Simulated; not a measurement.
# Y on Al(111): change of the work function

How does Y on the fcc site change the work function of Al(111) as the layer fills?

Program: an electronic-structure code. Level of theory: plane-wave DFT, PBE, built-in PAW. Results are calculated unless marked as measured.

## 1. Set-up

The cell holds 4 atoms: 4 Al. Cell: a = 2.864 Å, b = 2.864 Å, c = 25.015 Å, α = 90.0°, β = 90.0°, γ = 60.0°. Vacuum lies along c.

## 2. The clean slab

The bare slab comes first, as the zero from which every change is counted. The two lowest layers are held at bulk places and the upper ones relax. The dipole correction removes the false field that a one-sided slab makes across the periodic vacuum, so each face gets a flat vacuum level of its own.

The input, input.yaml:

```yaml
crystal:
  lattice:
    - [2.8637824638, 0.0, 0.0]
    - [1.4318912319, 2.4801083646, 0.0]
    - [0.0, 0.0, 25.0148057707]
  atoms:
    - { symbol: Al, position: [0.0, 0.0, 0.3597869231] }
    - { symbol: Al, position: [0.3333333333, 0.3333333333, 0.4532623077] }
    - { symbol: Al, position: [0.6666666667, 0.6666666667, 0.5467376923] }
    - { symbol: Al, position: [0.0, 0.0, 0.6402130769] }
kpoints:
  mp_grid: { grid: [12, 12, 1] }
hamiltonian:
  xc: pbe
scf:
  occupations: { method: fermi_dirac, width: 0.1 }
  convergence: { dr2_threshold: 1.0e-08 }
efield:
  axis: 3
  dipole_correction: true
  ramp_position: 0.97
  ramp_width: 0.06
relax:
  f_tol: 0.02
  max_steps: 60
  constraints: [{ sites: [0, 1] }]
output:
  write_potential: true
  write_density: true
  volumetric_format: npy
```

The run is started by

```sh
$ dft run input.yaml --threads 2 --pin off --max-ram 4096MiB --backend cpu --events-out ev --progress --plain --runs-dir out
```

Numbers of over 12 decimals in the logs are rounded to 6 here.

The program printed:

```text
Engine: dft, aarch64-unknown-linux-gnu
Pseudopotentials: kind: paw
Pseudopotential: Al, paw, valence charge 3, recommended cutoff 420 eV (normal), Al.paw
Functional definition: PBE
  parameter kappa = 0.804
  parameter beta = 0.066725
  exchange = pbe_x(kappa = kappa, mu = beta*pi^2/3)
  correlation = pbe_c(beta = beta)
Crystal: 4 atoms, lattice volume = 177.667 Å³
Basis set: ecut = 420 eV, 3467 PW (Γ), exchange–correlation on 40×40×360 points (8 copies of the dense FFT grid, shifted against one another)
Bands: 10, of which v1, the nominal top of the filled ones, is band 6 counted from 1 (5 counted from 0)
Symmetry: 6 space group operations
k-points: 19 of 144 (time reversal used)
Non-local potential: Al, projectors of the file, l = 0: 2, l = 1: 2, l = 2: 1
PAW form: soft (Blöchl's): semilocal exchange-correlation on the pseudo side does not see the compensation charge
PAW one-centre angular grid: Al, 110 points (default); XC on 64 Gauss nodes
Initial density: superposition of atomic densities (neutral atoms: chi_scale 0, normalization atom), corrected by the library's trained network
Initial wavefunctions: pseudopotential atomic-orbital guess
Functional: x = pbe(κ = 0.804, μ = 0.219515), c = pbe(β = 0.066725)
SCF iter   1: F=—  HF=-2149.281065 eV  |F-HF|=—  |Δ(HF+E_count)|=         —  Δρ=1.37e-3  dr2=4.13e-2  ethr=1.77e-3  p=-0.000 e·Å  D=-1.79e-14 V/Å  ΔV_dip=0.00 eV  dr2_dipole=1.23e-6  V_vac-E_F(+/−)=3.96/3.96 eV  ⟨swp⟩=8.2  Hψ=1709  notcnv=0
efield: sawtooth ramp at fractional position 0.9700 (set: `efield.ramp_position`, or a place that a band, a saddle search or an elastic batch's reference lends), width 0.0600; the density the first Hamiltonian is built on has a dipole p = -0.000 e·Å; the dipole correction subtracts the counter field D = -1.79e-14 V/Å, which shifts the + side's vacuum level by +0.00 eV against the − side's; the planar-averaged density in the ramp window peaks in size at 6.8e-6 e/Å³
preconditioner: auto → LDOS  [metal: Δε(μ)=0.035 eV  Ē_g=6.481 eV  σ=0.100 eV  W_gap=0.09  n_scr=12 (ndim 8)  ℏωp=9.7 eV  f_vac=0.517  D(μ)=1.93/eV (n_scr^D=10)  β→1.0]
SCF iter   2: F=—  HF=-2149.278663 eV  |F-HF|=—  |Δ(HF+E_count)|=   2.40e-3  Δρ=4.15e-4  dr2=5.50e-4  ethr=3.44e-4  p=-0.000 e·Å  D=-2.16e-5 V/Å  ΔV_dip=0.00 eV  dr2_dipole=9.75e-7  V_vac-E_F(+/−)=4.05/4.05 eV  ⟨swp⟩=1.4  Hψ=364  notcnv=0
SCF iter   3: F=—  HF=-2149.278781 eV  |F-HF|=—  |Δ(HF+E_count)|=   1.18e-4  Δρ=1.46e-4  dr2=1.74e-4  ethr=4.59e-6  p=-0.000 e·Å  D=-1.14e-5 V/Å  ΔV_dip=0.00 eV  dr2_dipole=2.68e-9  V_vac-E_F(+/−)=4.05/4.05 eV  ⟨swp⟩=2.3  Hψ=349  notcnv=0
SCF iter   4: F=—  HF=-2149.278775 eV  |F-HF|=—  |Δ(HF+E_count)|=   6.25e-6  Δρ=2.72e-5  dr2=6.01e-6  ethr=1.45e-6  p=-0.000 e·Å  D=-4.98e-6 V/Å  ΔV_dip=0.00 eV  dr2_dipole=2.20e-9  V_vac-E_F(+/−)=4.05/4.05 eV  ⟨swp⟩=2.6  Hψ=311  notcnv=0
SCF iter   5: F=—  HF=-2149.278723 eV  |F-HF|=—  |Δ(HF+E_count)|=   5.25e-5  Δρ=8.22e-6  dr2=2.22e-7  ethr=5.01e-8  p=-0.000 e·Å  D=-2.02e-6 V/Å  ΔV_dip=0.00 eV  dr2_dipole=6.48e-11  V_vac-E_F(+/−)=4.05/4.05 eV  ⟨swp⟩=2.3  Hψ=315  notcnv=0
SCF iter   6: F=—  HF=-2149.278723 eV  |F-HF|=—  |Δ(HF+E_count)|=   3.20e-7  Δρ=1.90e-6  dr2=2.67e-8  ethr=1.85e-9  p=-0.000 e·Å  D=-6.66e-7 V/Å  ΔV_dip=0.00 eV  dr2_dipole=4.13e-15  V_vac-E_F(+/−)=4.05/4.05 eV  ⟨swp⟩=2.4  Hψ=314  notcnv=0
SCF iter   7: F=-2149.278723 eV  HF=-2149.278723 eV  |F-HF|=4.15e-9  |Δ(HF+E_count)|=   1.70e-8  Δρ=3.92e-7  dr2=9.37e-10  ethr=8.33e-11  p=-0.000 e·Å  D=-7.30e-8 V/Å  ΔV_dip=0.00 eV  dr2_dipole=1.46e-13  V_vac-E_F(+/−)=4.05/4.05 eV  ⟨swp⟩=9.1  Hψ=1233  notcnv=0
SCF 1 converged in 7 iterations: F = -2149.278723 eV  dr2 = 9.37e-10
  greatest PAW one-centre occupation: 0.462 electrons in one spin orbital (limit 2), on the Al atom at site 0 (counted from 0), in its partial waves of l = 0
relax step   1: F+E_penalty+E_count = -2149.27872285 eV  Δ(F+E_penalty+E_count) = +0.000e0 eV  max|allowed force component| = 1.320e-1 eV/Å  Δτ_max = 0.0000 Å  (7 SCF iters, accepted)
Initial density: handed on by an earlier stage of this run
Initial wavefunctions: those handed on with the density
iter 1 solved again at ethr=3.27e-4 eV; its pass at ethr=3.10e-3 eV (dr2=3.92e-2 eV) is discarded
SCF iter   1: F=—  HF=-2149.285072 eV  |F-HF|=—  |Δ(HF+E_count)|=         —  Δρ=1.34e-3  dr2=3.83e-2  ethr=3.27e-4  p=-0.000 e·Å  D=-7.52e-8 V/Å  ΔV_dip=0.00 eV  dr2_dipole=4.72e-3  V_vac-E_F(+/−)=4.05/4.05 eV  ⟨swp⟩=1.2  Hψ=1170  notcnv=0
efield: sawtooth ramp at fractional position 0.9700 (set: `efield.ramp_position`, or a place that a band, a saddle search or an elastic batch's reference lends), width 0.0600; the density the first Hamiltonian is built on has a dipole p = -0.000 e·Å; the dipole correction subtracts the counter field D = -7.52e-8 V/Å, which shifts the + side's vacuum level by +0.00 eV against the − side's; the planar-averaged density in the ramp window peaks in size at 1.7e-7 e/Å³
preconditioner: auto → LDOS  [metal: Δε(μ)=0.063 eV  Ē_g=6.503 eV  σ=0.100 eV  W_gap=0.15  n_scr=12 (ndim 8)  ℏωp=9.7 eV  f_vac=0.521  D(μ)=1.95/eV (n_scr^D=10)  β→1.0]
SCF iter   2: F=—  HF=-2149.281980 eV  |F-HF|=—  |Δ(HF+E_count)|=   3.09e-3  Δρ=4.25e-4  dr2=1.25e-3  ethr=3.19e-4  p=0.000 e·Å  D=1.82e-7 V/Å  ΔV_dip=-0.00 eV  dr2_dipole=2.59e-4  V_vac-E_F(+/−)=4.03/4.03 eV  ⟨swp⟩=2.1  Hψ=258  notcnv=0
SCF iter   3: F=—  HF=-2149.281849 eV  |F-HF|=—  |Δ(HF+E_count)|=   1.31e-4  Δρ=1.92e-4  dr2=2.96e-4  ethr=1.04e-5  p=0.000 e·Å  D=6.48e-5 V/Å  ΔV_dip=-0.00 eV  dr2_dipole=1.61e-6  V_vac-E_F(+/−)=4.02/4.02 eV  ⟨swp⟩=2.4  Hψ=337  notcnv=0
SCF iter   4: F=—  HF=-2149.281822 eV  |F-HF|=—  |Δ(HF+E_count)|=   2.67e-5  Δρ=2.12e-5  dr2=3.32e-6  ethr=2.46e-6  p=0.000 e·Å  D=8.41e-5 V/Å  ΔV_dip=-0.00 eV  dr2_dipole=8.88e-8  V_vac-E_F(+/−)=4.02/4.02 eV  ⟨swp⟩=2.3  Hψ=272  notcnv=0
SCF iter   5: F=—  HF=-2149.281817 eV  |F-HF|=—  |Δ(HF+E_count)|=   5.30e-6  Δρ=7.09e-6  dr2=1.97e-7  ethr=2.77e-8  p=0.000 e·Å  D=7.28e-5 V/Å  ΔV_dip=-0.00 eV  dr2_dipole=1.99e-8  V_vac-E_F(+/−)=4.02/4.02 eV  ⟨swp⟩=2.4  Hψ=343  notcnv=0
SCF iter   6: F=—  HF=-2149.281817 eV  |F-HF|=—  |Δ(HF+E_count)|=   1.41e-7  Δρ=1.36e-6  dr2=1.11e-8  ethr=1.64e-9  p=0.000 e·Å  D=6.54e-5 V/Å  ΔV_dip=-0.00 eV  dr2_dipole=2.37e-11  V_vac-E_F(+/−)=4.02/4.02 eV  ⟨swp⟩=2.5  Hψ=297  notcnv=0
SCF iter   7: F=-2149.281817 eV  HF=-2149.281817 eV  |F-HF|=2.26e-9  |Δ(HF+E_count)|=   5.33e-9  Δρ=3.42e-7  dr2=9.00e-10  ethr=8.33e-11  p=0.000 e·Å  D=6.31e-5 V/Å  ΔV_dip=-0.00 eV  dr2_dipole=5.33e-14  V_vac-E_F(+/−)=4.02/4.02 eV  ⟨swp⟩=9.1  Hψ=1236  notcnv=0
SCF 2 converged in 7 iterations: F = -2149.281817 eV  dr2 = 9.00e-10
  greatest PAW one-centre occupation: 0.463 electrons in one spin orbital (limit 2), on the Al atom at site 3 (counted from 0), in its partial waves of l = 0
relax step   2: F+E_penalty+E_count = -2149.28181683 eV  Δ(F+E_penalty+E_count) = -3.094e-3 eV  max|allowed force component| = 5.697e-2 eV/Å  Δτ_max = 0.0619 Å  (7 SCF iters, accepted)
SCF iter   1: F=—  HF=-2149.282212 eV  |F-HF|=—  |Δ(HF+E_count)|=         —  Δρ=2.15e-4  dr2=1.06e-3  ethr=4.10e-5  p=0.000 e·Å  D=6.31e-5 V/Å  ΔV_dip=-0.00 eV  dr2_dipole=1.83e-4  V_vac-E_F(+/−)=4.02/4.02 eV  ⟨swp⟩=2.3  Hψ=665  notcnv=0
efield: sawtooth ramp at fractional position 0.9700 (set: `efield.ramp_position`, or a place that a band, a saddle search or an elastic batch's reference lends), width 0.0600; the density the first Hamiltonian is built on has a dipole p = 0.000 e·Å; the dipole correction subtracts the counter field D = 6.31e-5 V/Å, which shifts the + side's vacuum level by -0.00 eV against the − side's; the planar-averaged density in the ramp window peaks in size at 5.2e-8 e/Å³
preconditioner: auto → LDOS  [metal: Δε(μ)=0.068 eV  Ē_g=6.492 eV  σ=0.100 eV  W_gap=0.16  n_scr=12 (ndim 8)  ℏωp=9.7 eV  f_vac=0.520  D(μ)=1.91/eV (n_scr^D=10)  β→1.0]
SCF iter   2: F=—  HF=-2149.282106 eV  |F-HF|=—  |Δ(HF+E_count)|=   1.05e-4  Δρ=1.28e-4  dr2=8.40e-5  ethr=8.82e-6  p=0.000 e·Å  D=7.97e-5 V/Å  ΔV_dip=-0.00 eV  dr2_dipole=8.18e-7  V_vac-E_F(+/−)=4.02/4.02 eV  ⟨swp⟩=1.6  Hψ=363  notcnv=0
SCF iter   3: F=—  HF=-2149.282096 eV  |F-HF|=—  |Δ(HF+E_count)|=   1.06e-5  Δρ=2.29e-5  dr2=9.96e-6  ethr=7.00e-7  p=-0.000 e·Å  D=-1.38e-5 V/Å  ΔV_dip=0.00 eV  dr2_dipole=1.95e-6  V_vac-E_F(+/−)=4.02/4.02 eV  ⟨swp⟩=2.7  Hψ=381  notcnv=0
SCF iter   4: F=—  HF=-2149.282096 eV  |F-HF|=—  |Δ(HF+E_count)|=   1.92e-7  Δρ=5.61e-6  dr2=6.74e-7  ethr=8.30e-8  p=-0.000 e·Å  D=-3.55e-5 V/Å  ΔV_dip=0.00 eV  dr2_dipole=1.17e-7  V_vac-E_F(+/−)=4.02/4.02 eV  ⟨swp⟩=1.4  Hψ=224  notcnv=0
SCF iter   5: F=-2149.282096 eV  HF=-2149.282096 eV  |F-HF|=7.79e-9  |Δ(HF+E_count)|=   4.76e-8  Δρ=9.72e-7  dr2=3.57e-9  ethr=8.33e-11  p=-0.000 e·Å  D=-4.17e-5 V/Å  ΔV_dip=0.00 eV  dr2_dipole=4.91e-10  V_vac-E_F(+/−)=4.02/4.02 eV  ⟨swp⟩=8.5  Hψ=1456  notcnv=0
SCF 3 converged in 5 iterations: F = -2149.282096 eV  dr2 = 3.57e-9
  greatest PAW one-centre occupation: 0.463 electrons in one spin orbital (limit 2), on the Al atom at site 0 (counted from 0), in its partial waves of l = 0
relax step   3: F+E_penalty+E_count = -2149.28209604 eV  Δ(F+E_penalty+E_count) = -2.792e-4 eV  max|allowed force component| = 2.389e-3 eV/Å  Δτ_max = 0.0093 Å  (5 SCF iters, accepted)
NSCF: frozen V_eff on 19 k-points
the band table was solved once a step of the walk had ended and its energy, with any forces and stress, was formed, with the checks that follow a solve (2035 applications of the Hamiltonian). They found nothing against the state; the energy, forces and stress were not computed again (output.eigenvalues in the input reference)
WARN: The input density's exchange-correlation potential varies sharply where the density is thin. Do not read a vacuum level from v_tot or v_xc, or from such a field of the output density. On a cell that repeats whose density bears no net charge and no dipole along the vacuum's axis use v_es (v_loc + v_h of the components); under efield.dipole_correction with no amplitude use v_es + v_field, which holds any external [...]
SCF converged after 5 iterations
Free energy (F): -2149.282096 eV
Harris-Foulkes:  -2149.282096 eV  (|F-HF|=7.79e-9)
Internal energy: -2149.219587 eV  (E = F + TS)
E sigma→0 (E₀):  -2149.250841 eV
Entropy (-TS):   -0.062509 eV (-15.627 meV/atom)
Fermi energy:    0.479266 eV
Dipole field:    D = -0.000073 V/Å  (p = -0.000072 e·Å, saw-weighted, corrected)
Work function:   Φ+ = 4.0205 eV   Φ− = 4.0187 eV
Levels:          The Fermi level and band energies are counted from a zero that moves with the ramp; work functions are not
--- Per-component energies (eV) ---
  E_band       = -44.413710
  E_kinetic    = 87.546440
  E_local      = -3014.590194  (includes V_loc(G=0)·N_el)
  E_nonlocal   = 41.703702
  E_hartree    = 1484.218628
  E_xc         = -156.809171
  E_vxc        = -112.957825  (∫ρ·V_xc dr)
  E_paw        = -1869.225999  (= ΣΔE_a)
  E_vpaw       = -14.554873  (= ΣTr[D̂ρ^β])
  E_aug_tail   = -0.000009  (compensation charges beyond the density's cutoff)
  E_efield     = 0.000000  (sawtooth field / dipole correction)
  E_vefield    = -0.000024  (∫n·V_field dr)
  E_ewald      = 1277.937017
  E_smearing   = -0.062509  (= −TS)
  E_closure    = -0.000000  (closes the sum)
  Σ components = -2149.282096   (vs F -2149.282096, Δ=0.00e0)
--- Forces (eV/Å), atoms counted from 1 ---
  atom   1  Al    -0.00000000     0.00000000     0.01001900
  atom   2  Al    -0.00000000     0.00000000    -0.01099822
  atom   3  Al     0.00000000    -0.00000000    -0.00139935
  atom   4  Al    -0.00000000    -0.00000000     0.00238930
  max |Σ_I F_I| component: 1.07e-5 eV/Å
--- Band table (eV; the first three rows and the last of 19) ---
  k-point 0: bands = ["-10.3221", "-9.2285", "-7.6200", "-5.3461", "-2.8883", "0.0394", "2.5925", "4.0136", "4.4355", "5.4494"]
  k-point 1: bands = ["-10.1555", "-9.0628", "-7.4556", "-5.1818", "-2.7320", "0.1950", "2.7478", "4.1769", "4.6017", "5.6108"]
  k-point 2: bands = ["-9.6568", "-8.5668", "-6.9634", "-4.6912", "-2.2635", "0.6555", "3.1920", "4.6420", "5.0801", "5.6506"]
  k-point 18: bands = ["-2.6054", "-2.5276", "-2.5272", "-1.6010", "-1.5972", "-1.4746", "-0.1635", "-0.1632", "0.8321", "2.3628"]
--- Relaxed structure (3 steps of the walk, 3 accepted, 0 SCFs on fresh bases) ---
  F+E_penalty+E_count = -2149.28209604 eV   max|allowed force component| = 2.389e-3 eV/Å
  atoms:
    - { symbol: Al, position: [0.0, 0.0, 0.3597869231] }
    - { symbol: Al, position: [0.333333, 0.333333, 0.453262] }
    - { symbol: Al, position: [0.666667, 0.666667, 0.544636] }
    - { symbol: Al, position: [0, 0, 0.637923] }
```

Elapsed: 5.9 s, on 2 threads of Arm Neoverse V1, shared host; peak memory 0.34 GiB.

Relaxation path:

```tsv
step	energy less that of the first step (eV)	largest force component (eV/Å)
1	0.0000	0.1320
2	-0.0031	0.0570
3	-0.0034	0.0024
```

Forces are held to the 6 operations that the run works with; a distortion that breaks them can't arise in this run.

The atoms that moved most (Å):

```tsv
atom	dx	dy	dz	length
Al4	0.000	0.000	-0.057	0.057
Al3	0.000	0.000	-0.053	0.053
```

The relaxed structure:

```cif
data_structure
_symmetry_space_group_name_H-M 'P 1'
_symmetry_Int_Tables_number 1
_cell_length_a 2.8638
_cell_length_b 2.8638
_cell_length_c 25.0148
_cell_angle_alpha 90.000
_cell_angle_beta 90.000
_cell_angle_gamma 60.000
_cell_volume 177.67
loop_
_atom_site_label
_atom_site_type_symbol
_atom_site_fract_x
_atom_site_fract_y
_atom_site_fract_z
_atom_site_occupancy
Al1 Al 0.00000 0.00000 0.35979 1
Al2 Al 0.33333 0.33333 0.45326 1
Al3 Al 0.66667 0.66667 0.54464 1
Al4 Al 0.00000 0.00000 0.63792 1
```

Numbers from this step:

```yaml
energy_at_zero_smearing: -2149.2508 eV
work_function_upper_face: 4.021 eV
dipole_along_the_normal: -7.20e-5 e·Å
```

Running mean over 2.338 Å of the planar mean; the ramp of the sawtooth is left out. Electron's electrostatic potential energy less the Fermi level against z:

z (Å), electron's electrostatic potential energy less the Fermi level (eV) and a bar from the least value:
```
        4       4.02 ##############################
        5       4.01 ##############################
        6       3.92 ##############################
        7       2.91 ##########################
        8      -1.37 ############
        9      -4.40 #
       10      -4.58 #
       11      -4.61 #
       12      -4.78 
       13      -4.77 
       14      -4.62 #
       15      -4.59 #
       16      -4.37 #
       17      -1.17 ############
       18       3.02 ###########################
       19       3.93 ##############################
       20       4.01 ##############################
       21       4.02 ##############################
```

The relaxation took 3 steps and lowered the energy by 0.0034 eV; the largest force on the free atoms ends at 0.0024 eV/Å.

The work function of the upper face is 4.02 eV.

(Continued in part 2 of 3.)

[Logs are printed without paths, hosts, clocks, repeated set-up lines and the standing remarks that a program may print on its own settings, such as how far it seeks lower states.]

[Hosts, paths, dates, database ids (printed as entryN), source tags and the programs' standing remarks are cut or masked in the printed files.]

[Maps of the electrostatic potential energy from the program leave out the sawtooth potential of an applied field or a dipole correction, so their vacuum need not be flat; planar profiles and work functions include it.]
